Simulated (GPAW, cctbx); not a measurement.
## BaIrO3: deformation density and structure factors from DFT

Aim: compute the bonding part of the density of BaIrO3, find which reflections carry it, and see how it biases an ordinary refinement.

The structure was built from the perovskite structure type, with a starting volume within about 10 % of a database entry's, and then relaxed; it need not be the stable form. All numbers below are calculated.

**1. Relax the structure**

The density hangs on the geometry, so cell and atoms are relaxed first, with the symmetry held. The cutoff is set higher than for the density because stress converges slowly with plane waves.

Settings: GPAW 26.7.0, PBE, 900 eV, 4×4×4 k-points, Fermi–Dirac width 0.05 eV, BFGS to 0.03 eV/Å.

```text
cell
1.0
     4.155102009    0.000000000    0.000000000
     0.000000000    4.155102009    0.000000000
     0.000000000    0.000000000    4.155102009
Ba Ir O
1 1 3
Direct
0.000000000 0.000000000 0.000000000
0.500000000 0.500000000 0.500000000
0.000000000 0.500000000 0.500000000
0.500000000 0.000000000 0.500000000
0.500000000 0.500000000 0.000000000
```

```console
$ OMP_NUM_THREADS=1 mpirun -n 4 gpaw python run.py > gpaw.log
```

```text
BFGS:    0      -34.159758        0.811620
BFGS:    1      -34.186571        0.731374
BFGS:    2      -34.291337        0.095867
BFGS:    3      -34.292964        0.008105
cell  4.0687 4.0687 4.0687  90.00 90.00 90.00
volume 67.356 A^3, largest force 0.000 eV/A, largest stress 0.10 GPa
```

After 3 steps the volume has changed by -6.1 % and the energy by -0.133 eV; the largest stress left is 0.10 GPa. It took 22 s on 4 cores of AMD EPYC 9B14 (Zen 4) (shared host), peak memory 0.89 GiB.

Relaxed structure: Pm-3m (no. 221), a = 4.0687 Å, b = 4.0687 Å, c = 4.0687 Å, α = 90.00°, β = 90.00°, γ = 90.00°.

```csv
atom,mult.,x,y,z
Ir1,1,1/2,1/2,1/2
Ba1,1,0,0,0
O1,3,0,1/2,1/2
```

**2. Density and charge transfer**

X-rays see the whole electron density, so the PAW density is rebuilt with its core regions. Subtracting spherical free atoms from the same code cancels the cores and leaves the deformation density Δρ, the part due to bonding.

Settings: PBE, 550 eV, 5×5×5 k-points, Fermi–Dirac width 0.05 eV; primitive cell of 5 atoms.

```console
$ OMP_NUM_THREADS=1 mpirun -n 4 gpaw python run.py > gpaw.log
```

```text
|iter:   1|       0s |  -37.122847 | +0.17 |       |
|iter:   2|       0s |  -35.927946 | -1.58 | -0.98 |
|iter:   3|       0s |  -33.683259 | -0.64 | -1.06 |
...
|iter:   8|       2s |  -33.637132c| -6.27 | -3.74 |
|iter:   9|       2s |  -33.637134c| -7.05 | -4.26c|
|iter:  10|       2s |  -33.637136c| -7.56c| -5.03c|
```

```text
grid (48, 48, 48)  electrons 157.000  moved by bonding 1.402 e
deformation density beyond 0.5 A of the nuclei: max 0.523, min -0.867 e/A^3
atom        x       y       z   Voronoi charge  moment
Ir1    0.5000  0.5000  0.5000      0.415       0.00
Ba2    0.0000  0.0000  0.0000      0.141       0.00
O 3    0.0000  0.5000  0.5000     -0.185       0.00
O 4    0.5000  0.0000  0.5000     -0.185       0.00
O 5    0.5000  0.5000  0.0000     -0.185       0.00
mean inner potential of superposed free atoms 24.765 V
total magnetic moment 0.000 muB
```

Deformation density in a plane through the shortest contact of the Ir atom at the origin, in 0.01 e/Å³ (clipped at ±99); x from -1.6 to 3.6 Å, y from 2.4 down to -2.4 Å:

```text
 -3  -2   4  10   .   .  11   5  -1  -3  -3  -3  -3  -1   6  10
 -3  -1   7  20   .   .  22   7   0  -3  -3  -3  -3   0   8  23
 -3  -2   3   8  -8 -15   9   4  -1  -3  -3  -3  -3  -1   5   9
 -2  -3  -3   1   4   4   2  -2  -3  -2   0  -1  -2  -3  -2   3
  5  -1  -5  -7 -31 -37  -8  -5  -2   4   7   7   3  -3  -5 -10
  8   4 -11   2   .   .   9 -12   3   8   .  14   7   0 -12  15
-25   5 -28 -86   .   . -82 -38   4 -10   .   .   0   0 -49 -64
  8   4 -11   2   .   .   9 -12   3   8   .  14   7   0 -12  15
  5  -1  -5  -7 -31 -37  -8  -5  -2   4   7   7   3  -3  -5 -10
 -2  -3  -3   1   4   4   2  -2  -3  -2   0  -1  -2  -3  -2   3
 -3  -2   3   8  -8 -15   9   4  -1  -3  -3  -3  -3  -1   5   9
 -3  -1   7  20   .   .  22   7   0  -3  -3  -3  -3   0   8  23
 -3  -2   4  10   .   .  11   5  -1  -3  -3  -3  -3  -1   6  10
```

Atoms in or within 0.15 Å of the plane: Ir (0.0, 0.0), O (2.0, 0.0), O (0.0, 2.0), O (0.0, -2.0) Å. Dots mark points within about 0.45 Å of a nucleus; large values next to them are atomic features.

O gains most (-0.18 e) and Ir loses most (+0.41 e); O is the most electronegative element, but the order of the others doesn't follow electronegativity. Such charges fall far short of formal ones, since overlapping free atoms already put density on their neighbours. Along the shortest contact from the Ir atom at the map's origin, Ir–O at 2.03 Å, Δρ is -0.12 e/Å³ at the midpoint and highest, +0.07, 1.36 Å from Ir (points within 0.5 Å of a nucleus left out): density leaves the middle of this contact. At the midpoints of other shortest contacts it is 0.00 (Ba–O, 2.88 Å) and -0.04 (O–O, 2.88 Å) e/Å³. Point values carry grid noise of about 0.01 e/Å³. The run needed 10 iterations, 7.8 s.

**3. Structure factors**

The Fourier components of Δρ, added to those of the free atoms, give the static X-ray structure factors; the Mott–Bethe relation turns them into the Fourier components V of the potential that fast electrons feel.

```text
static structure factors of the conventional cell: F in electrons, V (Mott-Bethe) in volts
   h  k  l      d  |F| table  |F| free   |F| DFT   change   |V| free  |V| DFT  change %
   0  1  0  4.0687    28.497    28.418    28.412   -0.006     0.655    0.663      1.1
   0  1  1  2.8770   107.465   107.460   107.086   -0.374     9.880   10.090      2.1
   1  1  1  2.3491     4.215     4.225     3.504   -0.720     2.713    2.442    -10.0
   0  2  0  2.0343   118.017   117.890   118.279    0.389    11.015   10.905     -1.0
   0  2  1  1.8196    24.011    23.886    24.068    0.182     1.152    1.111     -3.6
   1  2  1  1.6610    92.161    92.137    92.174    0.037     6.170    6.163     -0.1
   0  2  2  1.4385   101.288   101.246   101.300    0.053     7.851    7.844     -0.1
   1  2  2  1.3562    21.297    21.259    21.406    0.148     0.969    0.950     -1.9
   0  3  0  1.3562    21.297    21.259    20.982   -0.276     0.969    1.004      3.6
   0  3  1  1.2866    83.182    83.130    82.986   -0.144     4.717    4.733      0.3
   1  3  1  1.2268     8.484     8.433     8.462    0.030     1.171    1.174      0.3
   2  2  2  1.1745    90.931    90.918    91.008    0.091     6.204    6.195     -0.1
   0  3  2  1.1285    19.374    19.366    19.320   -0.046     0.835    0.839      0.5
   1  3  2  1.0874    76.711    76.660    76.734    0.074     3.890    3.884     -0.2
```

The largest X-ray change is -0.72 e on 111, 17.0 % of |F|. For electrons V goes as (Z − F)/g², and among components above 0.1 V the largest relative change is this: |V| of 111 moves by -10.0 % (2.71 to 2.44 V) against -17.0 % in |F|. The tabulated Hartree–Fock atoms differ from the free DFT atoms by up to 0.13 e, so the choice of reference atom matters too.

**4. Convergence**

Cutoff and k-mesh: one is changed at a time, to find what the result needs.

| run | ΔF 111 (e) | ΔF 020 (e) | ΔF 011 (e) | q(O) (e) | moved (e) | time |
| --- | --- | --- | --- | --- | --- | --- |
| 550 eV 5×5×5 | -0.720 | +0.389 | -0.374 | -0.185 | 1.402 | 7.8 s |
| 250 eV 5×5×5 | -0.240 | -0.119 | -0.230 | -0.143 | 1.935 | 5.1 s |
| 350 eV 5×5×5 | -0.611 | +0.270 | -0.343 | -0.175 | 1.477 | 6.1 s |
| 750 eV 5×5×5 | -0.724 | +0.395 | -0.375 | -0.186 | 1.441 | 9.2 s |
| 550 eV 2×2×2 | -0.757 | +0.459 | -0.345 | -0.197 | 1.199 | 7 s |
| 550 eV 3×3×3 | -0.716 | +0.413 | -0.359 | -0.185 | 1.306 | 6.9 s |

Within 0.01 e of the base on all three: 750 eV 5×5×5. The largest error, 0.508 e, comes with 250 eV 5×5×5. The moved charge is off by up to 38 % among these runs. Times are from shared hosts.

**5. Refining ordinary atoms against data with bonding**

Routine crystallography fits spherical atoms. To see the bias, intensities are simulated from tabulated atoms plus the DFT change ΔF, so that bonding alone can misfit (4384 reflections of the full sphere, merged to the counts below, to 0.4 Å, 1 % proportional noise plus counting noise, assumed isotropic U as listed, Δρ smeared by the mean U) and refined with cctbx over different ranges.

| range | data | R1 | GooF | U Ir1 (true 0.0033) | U Ba1 (true 0.0037) | U O1 (true 0.0069) | largest shift (Å) | Δρ max, min (e/Å³) |
| --- | --- | --- | --- | --- | --- | --- | --- | --- |
| all data | 148 | 0.0028 | 1.64 | 0.0033 | 0.0037 | 0.0069 | 0.0000 | 0.55, -0.53 |
| low resolution, d > 0.84 | 23 | 0.0034 | 2.87 | 0.0033 | 0.0037 | 0.0067 | 0.0000 | 0.19, -0.19 |
| high order, d < 0.75 | 116 | 0.0023 | 1.15 | 0.0033 | 0.0037 | 0.0069 | 0.0000 | 0.25, -0.37 |
| occupancies free, d > 0.7 | 36 | 0.0033 | 2.35 | 0.0033 | 0.0037 | 0.0085 | 0.0000 | 0.29, -0.45 |

With all data GooF is 1.64, so the misfit of spherical atoms stands above the noise; the top residual peak lies 0.00 Å from O and 2.03 Å from Ir, on the atom. No U is off by more than 3 s.u. at low resolution. Symmetry fixes every coordinate, so the shifts are zero by construction. With Ir1 held at 1 and the scale free, the other occupancies refine to Ba1 1.000(0.002) and O1 1.039(0.011), on sites that are all full: they absorb part of the misfit, and only ratios to the fixed site mean anything.

**6. Answer**

Bonding moves 1.40 e in the primitive cell of BaIrO3 and changes the structure factors of the conventional cell in the table above by at most 0.72 e (111, 17.0 %). The shortest bond, Ir–O, has Δρ = -0.12 e/Å³ at its midpoint, a depletion. Within 0.01 e of the base on all three: 750 eV 5×5×5. The largest error, 0.508 e, comes with 250 eV 5×5×5. The moved charge is off by up to 38 % among these runs. With all data GooF is 1.64, so the misfit of spherical atoms stands above the noise. Limits: static density, frozen cores, no spin–orbit coupling.

[Outputs are excerpts: Python notices, other lines and further rows are left out; steps that failed or that the build refused (PBEsol, TPSS) are not shown.]

[Logs are printed without paths, hosts, clocks, repeated set-up lines and the standing remarks that a program may print on its own settings, such as how far it seeks lower states.]
